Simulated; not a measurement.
# Simulated STM of Fe(100)-(2x1)-In, bridge site, part 3 of 4

Aim: Tersoff-Hamann images and vacuum spectra of Fe(100)-(2x1)-In, bridge site.

Plane-wave DFT, PBE, built-in PAW (the session's first sound run).

So far, work function, upper face (eV): step 2 (relaxing the slab) 4.07.

### 3. Images and spectra (continued)

Level of this step: plane-wave DFT, PBE, built-in PAW; Tersoff-Hamann images.

Band density in the ca plane at fractional y = 0.000, with atoms of Fe and In within 0.2 Å of it.

Ten steps, logarithmic in the rise over the least value, from '0' (0.00 Å⁻³) to '9' (0.12 Å⁻³), each cell a mean:
```
23688520014763101589842110000000000000000000
12444320012222001356641100000000000000000000
12222110001110000123321100000000000000000000
11111100000000000012221000000000000000000000
12222210001110000123321100000000000000000000
13455420012232001356641100000000000000000000
23688520014763101589842110000000000000000000
23799620015873101489852111111000000000000000
13577520014552102466643211111100000000000000
12333210011111001232232211112110000000000000
11111100000000000111122112212210000000000000
11111100000000000111122112212210000000000000
12333210011111001232232210112110000000000000
13576520014552112466543211111100000000000000
23799620015873101489852111110000000000000000
```
Columns run along c (16.0 Å, from fractional 0.29 to 0.93 of the cell), rows up along a (5.7 Å). Atoms in or near the plane, at fractional coordinates: Fe at (0.34, 0.00), Fe at (0.34, 0.50), Fe at (0.45, 0.00), Fe at (0.45, 0.50), Fe at (0.56, 0.99), Fe at (0.56, 0.51), In at (0.65, 0.25).

Band density in the ca plane at fractional y = 0.000, with atoms of Fe and In within 0.2 Å of it.

Ten steps, logarithmic in the rise over the least value, from '0' (0.00 × 1e-1 Å⁻³) to '9' (9.01 × 1e-1 Å⁻³), each cell a mean:
```
12577410126884111489732111100000000000000000
11333210023342101345521100000000000000000000
01111110011111000122211000000000000000000000
01111100000000000111110000000000000000000000
01111110011111000122211000000000000000000000
12344210024443101356521100000000000000000000
12577410126884111489732111100000000000000000
12588521126995111489742221111000000000000000
12466411125764111356532221111100000000000000
01222210012222101222222111111100000000000000
01111100001111000011111112211100000000000000
01111100001111000011111112211100000000000000
01222210012222101222222111111100000000000000
12465411125764111356532221111100000000000000
12588521126995111489742221111000000000000000
```
Columns run along c (16.0 Å, from fractional 0.29 to 0.93 of the cell), rows up along a (5.7 Å). Atoms in or near the plane, at fractional coordinates: Fe at (0.34, 0.00), Fe at (0.34, 0.50), Fe at (0.45, 0.00), Fe at (0.45, 0.50), Fe at (0.56, 0.99), Fe at (0.56, 0.51), In at (0.65, 0.25).

By hand: a state at energy E under a flat barrier decays with κ = 0.512 √(barrier in eV) Å⁻¹. For the window at +0.05 V the mean barrier is 4.07 − (+0.03) = 4.04 eV, so κ = 1.03 Å⁻¹ for states at the zone centre; the fit gives 1.08 Å⁻¹. It is larger, as for states with momentum along the surface, which decay faster.

Over the biases and setpoints the corrugation runs from 0.47 to 1.8 Å.

### 4. Another functional: hamiltonian.xc = "lda"

This step: plane-wave DFT, LDA, built-in PAW; Tersoff-Hamann images, but for the change named below.

The geometry is kept and the functional is LDA; other changes against the main runs: but for the change named below files.

File input.yaml:

```yaml
crystal:
  lattice:
    - [5.74, 0.0, 0.0]
    - [0.0, 2.87, 0.0]
    - [0.0, 0.0, 25.1376402983]
  atoms:
    - { symbol: Fe, position: [0.0, 0.0, 0.3381383415], spin: 2.5 }
    - { symbol: Fe, position: [0.5, 0.0, 0.3381383415], spin: 2.5 }
    - { symbol: Fe, position: [0.25, 0.5, 0.3952240498], spin: 2.5 }
    - { symbol: Fe, position: [0.75, 0.5, 0.3952240498], spin: 2.5 }
    - { symbol: Fe, position: [0.0028358777, 0.0, 0.4517294046], spin: 2.5 }
    - { symbol: Fe, position: [0.4971641223, 0.0, 0.4517294046], spin: 2.5 }
    - { symbol: Fe, position: [0.25, 0.5, 0.5098855691], spin: 2.5 }
    - { symbol: Fe, position: [0.75, 0.5, 0.5069653902], spin: 2.5 }
    - { symbol: Fe, position: [-0.014488081, 0.0, 0.5622638395], spin: 2.5 }
    - { symbol: Fe, position: [0.514488081, 0.0, 0.5622638395], spin: 2.5 }
    - { symbol: In, position: [0.25, 0.0, 0.6547015532] }
magnetization:
  spin_polarized: true
kpoints:
  mp_grid: { grid: [10, 20, 1] }
hamiltonian:
  xc: lda
scf:
  occupations: { method: fermi_dirac, width: 0.05 }
  convergence: { dr2_threshold: 1.0e-09 }
  n_extra_bands: 23
efield:
  axis: 3
  dipole_correction: true
  ramp_position: 0.97
  ramp_width: 0.06
output:
  band_densities: [{ e_range: [-0.4, 0] }, { e_range: [0, 0.4] }]
  write_potential: true
  write_density: true
  volumetric_format: npy
```

On the command line:

```
$ dft run input.yaml --threads 4 --pin off --max-ram 12288MiB --backend cpu --events-out ev --progress --plain --runs-dir out
```

Numbers of over 12 decimals in the logs are rounded to 6 here.

Log:

```text
[...]
Crystal: 11 atoms, lattice volume = 414.112 Å³
Basis set: ecut = 420 eV, 8119 PW (Γ)
Bands: 110, of which v1, the nominal top of the filled ones, is band 87 counted from 1 (86 counted from 0)
Symmetry: 4 space group operations
k-points: 66 of 200
[...]
Starting moments: Σ|m| = 25 μB on 10 of 11 sites
[...]
SCF iter   1: F=—  HF=-49648.454560 eV  |F-HF|=—  |Δ(HF+E_count)|=         —  Δρ=4.68e-2 (↑2.88e-2 ↓4.68e-2)  dr2=4.93e1  dr2_m=3.99e0  M=24.948 μB ∫|m|=25.134 μB  β_m=1.00  ethr=3.10e-3  p=0.000 e·Å  D=2.39e-6 V/Å  ΔV_dip=-0.00 eV  dr2_dipole=2.84e0  V_vac-E_F(+/−)=7.34/7.34 eV  ⟨swp⟩=9.2  Hψ=72322  notcnv=0  defer=67
[...]
SCF iter  35: F=-49649.137744 eV  HF=-49649.137744 eV  |F-HF|=4.07e-10  |Δ(HF+E_count)|=  1.53e-10  Δρ=4.87e-8 (↑4.12e-9 ↓4.87e-8)  dr2=4.50e-11  dr2_m=1.97e-12  M=25.117 μB ∫|m|=25.902 μB  ethr=1.00e-12  p=-0.015 e·Å  D=-6.41e-3 V/Å  ΔV_dip=0.16 eV  dr2_dipole=1.24e-11  V_vac-E_F(+/−)=4.36/4.20 eV  ⟨swp⟩=1.5  Hψ=31020  notcnv=0
SCF 1 converged in 35 iterations: F = -49649.137744 eV  dr2 = 4.50e-11
[...]
SCF converged after 35 iterations
an eigenvalue changed by more than its tolerance at an iteration that met the thresholds in force, so the SCF went on 14 times, its first undamped step at iteration 20: the last check found none over its tolerance
Magnetization: 25.1168 μB (99.0584 up, 73.9416 down)
Absolute magnetization: 25.9051 μB (∫|ρ↑−ρ↓|, with the PAW one-centre terms)
[...]
Per-site moments (μB) at R_I (Å): [(2.911046, 1.025266), (2.911046, 1.025266), (2.279980, 1.017928), (2.308730, 1.025266), (2.373275, 1.017928), (2.373275, 1.017928), (2.256608, 1.018604), (2.144737, 0.995057), (2.596275, 0.995057), (2.596275, 0.995057), (-0.026675, 1.144956)]
Free energy (F): -49649.137744 eV
[...]
Internal energy: -49649.020047 eV  (E = F + TS)
E sigma→0 (E₀):  -49649.078895 eV
Entropy (-TS):   -0.117697 eV (-10.700 meV/atom)
Fermi energy:    2.868753 eV
Dipole field:    D = -0.006418 V/Å  (p = -0.014688 e·Å, saw-weighted, corrected)
Work function:   Φ+ = 4.3582 eV   Φ− = 4.1969 eV
[...]
--- Band table (eV; the first three rows and the last of 132) ---
  k-point 0 ↑: bands = [... 83 lower, 1.4815, 1.5068, 1.6359, 1.6483, 1.6608, 1.7264, 1.7895, 2.0974, ... 19 higher]
  k-point 1 ↑: bands = [... 83 lower, 1.5238, 1.5557, 1.6307, 1.6580, 1.7320, 1.7532, 1.7942, 2.0874, ... 19 higher]
  k-point 2 ↑: bands = [... 83 lower, 1.5561, 1.6348, 1.6853, 1.7002, 1.7534, 1.7540, 1.9232, 2.0613, ... 19 higher]
  k-point 65 ↓: bands = [... 83 lower, 4.0250, 4.0304, 4.0844, 4.1773, 4.2823, 4.3141, 4.3415, 4.3732, ... 19 higher]
--- Band densities, each state counted as filled ---
  window                                       electrons  max residual (eV)  cut levels
  e_range: [-0.4, 0]                 2.680000 + 3.330000             5.3e-6           0
  e_range: [0, 0.4]                  1.290000 + 3.685000             1.2e-5           0
```

Elapsed: 20 min, on 4 threads of Arm Neoverse V1, shared host; peak memory 5.5 GiB.

This step gave:

```
energy at zero smearing        : -49649.0789 eV
total moment                   : 25.12 μB
work function, upper face      : 4.358 eV
work function, lower face      : 4.197 eV
dipole along the normal        : -0.01469 e·Å
decay constant at -0.4 V       : 1.146 Å⁻¹
decay constant at +0.4 V       : 1.115 Å⁻¹
step between the vacuum levels : 0.1613 eV
```

Tip height over the top atom over a1 and a2. Constant current at the density 1.284e-04 e/Å^3, sample bias -0.4 V.

Ten even steps from '0' (2.02 Å) to '9' (3.31 Å):
```
78999999987642101246
78999999987642101246
78999999987642101246
78899999887642101246
78899999887542000245
78899999887542000245
78899999887542000245
78899999887542000245
78899999887542000245
78899999887542000245
78899999887542000245
78899999887542000245
78899999887542000245
78899999887542000245
78899999887542000245
78899999887642101246
78999999987642101246
78999999987642101246
78999999987642101246
78999999987642101246
```
Columns: a1 from 0 to 0.95; rows upwards: a2 from 0 to 0.95.

Tip height over the top atom over a1 and a2. Constant current at the density 1.029e-04 e/Å^3, sample bias -0.4 V, tip polarisation 0.4 along the up spin.

Ten even steps from '_' (2.08 Å) to '@' (3.31 Å):
```
##%%@@@@@@@@@@@@@@%%##++==::..__..::==++
##%%@@@@@@@@@@@@@@%%##++==::..__..::==++
##%%%%@@@@@@@@@@%%%%##++==::..__..::==++
##%%%%@@@@@@@@@@%%%%##++==::..__..::==++
##%%%%@@@@@@@@@@%%%%##++==::______::==++
##%%%%@@@@@@@@@@%%%%##++==::______::==++
**##%%@@@@@@@@@@%%##**++==::______::==++
**##%%@@@@@@@@@@%%##**++==::______::==++
**##%%@@@@@@@@@@%%##**++==::______::==++
**##%%@@@@@@@@@@%%##**++==::______::==++
**##%%@@@@@@@@@@%%##**++==::______::==++
**##%%@@@@@@@@@@%%##**++==::______::==++
**##%%@@@@@@@@@@%%##**++==::______::==++
##%%%%@@@@@@@@@@%%%%##++==::______::==++
##%%%%@@@@@@@@@@%%%%##++==::______::==++
##%%%%@@@@@@@@@@%%%%##++==::..__..::==++
##%%%%@@@@@@@@@@%%%%##++==::..__..::==++
##%%@@@@@@@@@@@@@@%%##++==::..__..::==++
##%%@@@@@@@@@@@@@@%%##++==::..__..::==++
##%%@@@@@@@@@@@@@@%%##**==::..__..::==**
```
Columns: a1 from 0 to 0.95; rows upwards: a2 from 0 to 0.95.

Tip height over the top atom over a1 and a2. Constant current at the density 1.426e-04 e/Å^3, sample bias +0.4 V.

Ten even steps from '0' (2.15 Å) to '9' (3.29 Å):
```
78999999987542101245
78999999987542101245
78899999887542101245
78899999887542101245
78899999887542000245
78899999887542000245
67899999876542000245
67899999876542000245
67899999876542000245
67899999876542000245
67899999876542000245
67899999876542000245
67899999876542000245
78899999887542000245
78899999887542000245
78899999887542101245
78899999887542101245
78999999987542101245
78999999987542101245
78999999987542101245
```
Columns: a1 from 0 to 0.95; rows upwards: a2 from 0 to 0.95.

Tip height over the top atom over a1 and a2. Constant current at the density 1.389e-04 e/Å^3, sample bias +0.4 V, tip polarisation 0.4 along the up spin.

Values in Å, 12 rows by 16 columns, each cell a mean:
```
3.00 3.13 3.21 3.26 3.28 3.26 3.20 3.11 2.95 2.78 2.57 2.37 2.28 2.40 2.60 2.81
3.00 3.12 3.21 3.26 3.27 3.25 3.19 3.10 2.95 2.77 2.56 2.36 2.27 2.39 2.60 2.80
2.99 3.11 3.20 3.25 3.27 3.24 3.19 3.09 2.94 2.76 2.55 2.35 2.26 2.38 2.59 2.79
2.98 3.10 3.19 3.24 3.26 3.23 3.18 3.08 2.93 2.75 2.54 2.34 2.25 2.37 2.58 2.78
2.97 3.09 3.18 3.23 3.25 3.23 3.17 3.08 2.92 2.74 2.53 2.33 2.24 2.36 2.57 2.78
2.97 3.09 3.18 3.23 3.25 3.22 3.16 3.07 2.92 2.74 2.53 2.33 2.24 2.36 2.57 2.77
2.97 3.09 3.18 3.23 3.25 3.22 3.17 3.07 2.92 2.74 2.53 2.33 2.24 2.36 2.57 2.77
2.98 3.10 3.18 3.24 3.25 3.23 3.17 3.08 2.93 2.75 2.54 2.34 2.25 2.37 2.58 2.78
2.98 3.11 3.19 3.24 3.26 3.24 3.18 3.09 2.93 2.76 2.55 2.34 2.26 2.38 2.58 2.79
2.99 3.12 3.20 3.25 3.27 3.25 3.19 3.10 2.94 2.77 2.56 2.36 2.27 2.39 2.60 2.80
3.00 3.12 3.21 3.26 3.28 3.25 3.20 3.11 2.95 2.77 2.57 2.36 2.27 2.40 2.60 2.81
3.00 3.13 3.21 3.26 3.28 3.26 3.20 3.11 2.95 2.78 2.57 2.37 2.28 2.40 2.61 2.81
```
Columns: a1 from 0 to 0.95; rows upwards: a2 from 0 to 0.95.

Site moment by atom:

```tsv
atom	site moment (μB)
Fe1	2.91
Fe2	2.91
Fe3	2.28
Fe4	2.31
Fe5	2.37
Fe6	2.37
Fe7	2.26
Fe8	2.14
Fe9	2.60
Fe10	2.60
In11	-0.03
```

The work function comes to 4.36 eV, +0.29 eV from the first level.

### 5. Another functional: hamiltonian.xc = "r2scan"

This step: plane-wave DFT, r2SCAN, built-in PAW; Tersoff-Hamann images, but for the change named below.

The geometry is kept and the functional is r2SCAN; other changes against the main runs: but for the change named below files and cutoff 420 → 500.

Changes to input.yaml since step 4:

```diff
@@ -22,3 +22,3 @@
 hamiltonian:
-  xc: lda
+  xc: r2scan
 scf:
```

Log:

```text
[...]
Crystal: 11 atoms, lattice volume = 414.112 Å³
Basis set: ecut = 500 eV, 10557 PW (Γ), exchange–correlation on 180×96×768 points (64 copies of the dense FFT grid, shifted against one another)
Bands: 110, of which v1, the nominal top of the filled ones, is band 87 counted from 1 (86 counted from 0)
Symmetry: 4 space group operations
k-points: 66 of 200
[...]
Starting moments: Σ|m| = 25 μB on 10 of 11 sites
[...]
SCF iter   1: F=—  HF=-50459.935336 eV  |F-HF|=—  |Δ(HF+E_count)|=         —  Δρ=4.78e-2 (↑2.75e-2 ↓4.78e-2)  dr2=4.77e1  dr2_τ=1.11e-1  dr2_m=4.75e0  M=26.956 μB ∫|m|=27.447 μB  β_m=1.00  ethr=3.10e-3  p=-0.000 e·Å  D=-1.92e-7 V/Å  ΔV_dip=0.00 eV  dr2_dipole=3.83e0  V_vac-E_F(+/−)=7.23/7.23 eV  ⟨swp⟩=9.1  Hψ=72706  notcnv=0  defer=68
[...]
SCF iter  29: F=-50465.801472 eV  HF=-50465.801472 eV  |F-HF|=2.98e-10  |Δ(HF+E_count)|=  9.46e-11  Δρ=7.67e-8 (↑2.17e-8 ↓7.67e-8)  dr2=9.49e-11  dr2_τ=2.25e-13  dr2_m=4.78e-12  M=28.353 μB ∫|m|=31.264 μB  ethr=1.00e-12  p=-0.041 e·Å  D=-1.80e-2 V/Å  ΔV_dip=0.45 eV  dr2_dipole=7.00e-14  V_vac-E_F(+/−)=4.18/3.72 eV  ⟨swp⟩=3.5  Hψ=35708  notcnv=0
SCF 1 converged in 29 iterations: F = -50465.801472 eV  dr2 = 9.49e-11
[...]
this state was not tested for a lower state beside it, because the mixer in use, unlike msr1, does not test its closes by its own steps (another_mixer; see scf.mixing.algorithm and scf.lower_state_search)
[...]
SCF converged after 29 iterations
[...]
Magnetization: 28.3535 μB (100.6767 up, 72.3233 down)
Absolute magnetization: 31.2759 μB (∫|ρ↑−ρ↓|, with the PAW one-centre terms)
[...]
Per-site moments (μB) at R_I (Å): [(3.226971, 1.025266), (3.226971, 1.025266), (2.739779, 1.017928), (2.763568, 1.025266), (2.815177, 1.017928), (2.815177, 1.017928), (2.750951, 1.018604), (2.680797, 0.995057), (3.069588, 0.995057), (3.069588, 0.995057), (-0.023174, 1.144956)]
Free energy (F): -50465.801472 eV
[...]
Internal energy: -50465.737180 eV  (E = F + TS)
E sigma→0 (E₀):  -50465.769326 eV
Entropy (-TS):   -0.064291 eV (-5.845 meV/atom)
Fermi energy:    3.273049 eV
Dipole field:    D = -0.018001 V/Å  (p = -0.041195 e·Å, saw-weighted, corrected)
Work function:   Φ+ = 4.1766 eV   Φ− = 3.7241 eV
[...]
--- Band table (eV; the first three rows and the last of 132) ---
  k-point 0 ↑: bands = [... 83 lower, 0.7945, 0.9838, 1.0104, 1.0365, 1.0473, 1.1678, 1.1770, 1.3659, ... 19 higher]
  k-point 1 ↑: bands = [... 83 lower, 0.8773, 0.9895, 1.0094, 1.0432, 1.1271, 1.1737, 1.1742, 1.3720, ... 19 higher]
  k-point 2 ↑: bands = [... 83 lower, 1.0006, 1.0116, 1.0166, 1.0672, 1.1367, 1.1845, 1.2930, 1.3835, ... 19 higher]
  k-point 65 ↓: bands = [... 83 lower, 4.9779, 4.9791, 5.1558, 5.2346, 5.4667, 5.4850, 5.5850, 5.6069, ... 19 higher]
--- Band densities, each state counted as filled ---
  window                                       electrons  max residual (eV)  cut levels
  e_range: [-0.4, 0]                 0.780000 + 2.250000             5.5e-6           0
  e_range: [0, 0.4]                  0.740000 + 3.055000             1.1e-5           0
```

The job ended after 33 min (4 threads; peak memory 7.7 GiB; 2.1 h of CPU time).

Numbers from this step:

| Quantity | Value |
| --- | --- |
| energy at zero smearing | -50465.7693 eV |
| total moment | 28.35 μB |
| work function, upper face | 4.177 eV |
| work function, lower face | 3.724 eV |
| dipole along the normal | -0.04119 e·Å |
| decay constant at -0.4 V | 1.131 Å⁻¹ |
| decay constant at +0.4 V | 1.116 Å⁻¹ |
| step between the vacuum levels | 0.4525 eV |

Tip height over the top atom over a1 and a2. Constant current at the density 1.111e-04 e/Å^3, sample bias -0.4 V.

Ten even steps from '0' (2.17 Å) to '9' (3.28 Å):
```
78899999998765320012356
78899999998765320012356
78899999988764310012356
78899999988764310002356
78899999988764310002356
78899999988764310002356
77899999988764310002356
77899999988764310002356
67899999988764310002356
67899999988764310002356
67899999988764310002356
67899999988764310002356
67899999988764310002356
67899999988764310002356
67899999988764310002356
77899999988764310002356
77899999988764310002356
78899999988764310002356
78899999988764310002356
78899999988764310002356
78899999988764310012356
78899999998765320012356
78899999998765320012356
78899999998765320012356
```
Columns: a1 from 0 to 0.978; rows upwards: a2 from 0 to 0.958.

Tip height over the top atom over a1 and a2. Constant current at the density 1.169e-04 e/Å^3, sample bias -0.4 V, tip polarisation 0.4 along the up spin.

Values in Å, 12 rows by 16 columns, each cell a mean:
```
3.00 3.12 3.22 3.27 3.28 3.25 3.19 3.06 2.91 2.68 2.46 2.26 2.24 2.41 2.66 2.86
2.99 3.12 3.22 3.27 3.28 3.25 3.18 3.06 2.91 2.68 2.45 2.25 2.23 2.40 2.66 2.85
2.99 3.11 3.21 3.27 3.28 3.24 3.18 3.05 2.90 2.67 2.44 2.24 2.22 2.39 2.65 2.85
2.98 3.11 3.21 3.26 3.27 3.24 3.17 3.04 2.89 2.66 2.44 2.23 2.21 2.38 2.64 2.84
2.97 3.10 3.20 3.25 3.27 3.23 3.17 3.04 2.89 2.66 2.43 2.23 2.21 2.38 2.63 2.83
2.97 3.10 3.20 3.25 3.26 3.23 3.16 3.03 2.88 2.65 2.42 2.22 2.20 2.37 2.63 2.83
2.97 3.10 3.20 3.25 3.26 3.23 3.16 3.04 2.89 2.65 2.42 2.22 2.20 2.37 2.63 2.83
2.98 3.10 3.21 3.26 3.27 3.24 3.17 3.04 2.89 2.66 2.43 2.23 2.21 2.38 2.64 2.84
2.98 3.11 3.21 3.26 3.27 3.24 3.17 3.05 2.90 2.67 2.44 2.24 2.22 2.39 2.64 2.84
2.99 3.12 3.22 3.27 3.28 3.25 3.18 3.05 2.90 2.67 2.45 2.25 2.23 2.40 2.65 2.85
2.99 3.12 3.22 3.27 3.28 3.25 3.18 3.06 2.91 2.68 2.46 2.26 2.24 2.41 2.66 2.86
3.00 3.12 3.22 3.27 3.28 3.25 3.19 3.06 2.91 2.68 2.46 2.26 2.24 2.41 2.66 2.86
```
Columns: a1 from 0 to 0.978; rows upwards: a2 from 0 to 0.958.

Tip height over the top atom over a1 and a2. Constant current at the density 1.894e-04 e/Å^3, sample bias +0.4 V.

Values in Å, 12 rows by 16 columns, each cell a mean:
```
2.99 3.14 3.25 3.31 3.32 3.28 3.21 3.06 2.89 2.60 2.30 1.98 1.94 2.22 2.58 2.82
2.98 3.13 3.24 3.30 3.31 3.28 3.20 3.06 2.88 2.60 2.29 1.97 1.93 2.21 2.57 2.82
2.97 3.12 3.24 3.29 3.31 3.27 3.19 3.05 2.87 2.59 2.27 1.95 1.92 2.20 2.56 2.81
2.97 3.11 3.23 3.29 3.30 3.26 3.19 3.04 2.86 2.57 2.26 1.94 1.90 2.18 2.54 2.80
2.96 3.11 3.22 3.28 3.29 3.25 3.18 3.03 2.85 2.56 2.25 1.92 1.89 2.17 2.53 2.79
2.95 3.10 3.22 3.27 3.29 3.25 3.17 3.03 2.85 2.56 2.24 1.91 1.88 2.16 2.53 2.78
2.95 3.10 3.22 3.28 3.29 3.25 3.18 3.03 2.85 2.56 2.24 1.92 1.88 2.17 2.53 2.79
2.96 3.11 3.22 3.28 3.29 3.26 3.18 3.03 2.86 2.57 2.25 1.93 1.89 2.17 2.54 2.79
2.97 3.12 3.23 3.29 3.30 3.27 3.19 3.04 2.87 2.58 2.27 1.94 1.91 2.19 2.55 2.80
2.98 3.13 3.24 3.30 3.31 3.27 3.20 3.05 2.88 2.59 2.28 1.96 1.93 2.20 2.56 2.81
2.99 3.13 3.25 3.30 3.32 3.28 3.21 3.06 2.89 2.60 2.29 1.97 1.94 2.22 2.57 2.82
2.99 3.14 3.25 3.31 3.32 3.28 3.21 3.06 2.89 2.61 2.30 1.98 1.95 2.22 2.58 2.83
```
Columns: a1 from 0 to 0.978; rows upwards: a2 from 0 to 0.958.

Tip height over the top atom over a1 and a2. Constant current at the density 1.653e-04 e/Å^3, sample bias +0.4 V, tip polarisation 0.4 along the up spin.

Ten even steps from '0' (1.92 Å) to '9' (3.32 Å):
```
78899999998765320012456
78899999998765320012456
78899999998765320012456
78899999998765320012456
78899999998765320012456
78899999988765320012456
78899999988765320002456
78899999988765320002456
78899999988765310002456
78899999988765310002456
78899999988765310002356
78899999988765310002356
78899999988765310002356
78899999988765310002456
78899999988765310002456
78899999988765320002456
78899999988765320002456
78899999988765320012456
78899999998765320012456
78899999998765320012456
78899999998765320012456
78899999998765320012456
78899999998765320012456
78899999998765320012456
```
Columns: a1 from 0 to 0.978; rows upwards: a2 from 0 to 0.958.

Site moment by atom:

```tsv
atom	site moment (μB)
Fe1	3.23
Fe2	3.23
Fe3	2.74
Fe4	2.76
Fe5	2.82
Fe6	2.82
Fe7	2.75
Fe8	2.68
Fe9	3.07
Fe10	3.07
In11	-0.02
```

The work function comes to 4.18 eV, +0.11 eV from the first level.

[end of part 3 of 4]

[Logs are printed without paths, hosts, clocks, repeated set-up lines and the standing remarks that a program may print on its own settings, such as how far it seeks lower states.]

[Hosts, paths, dates, database ids (printed as entryN), source tags and the programs' standing remarks are cut or masked in the printed files.]
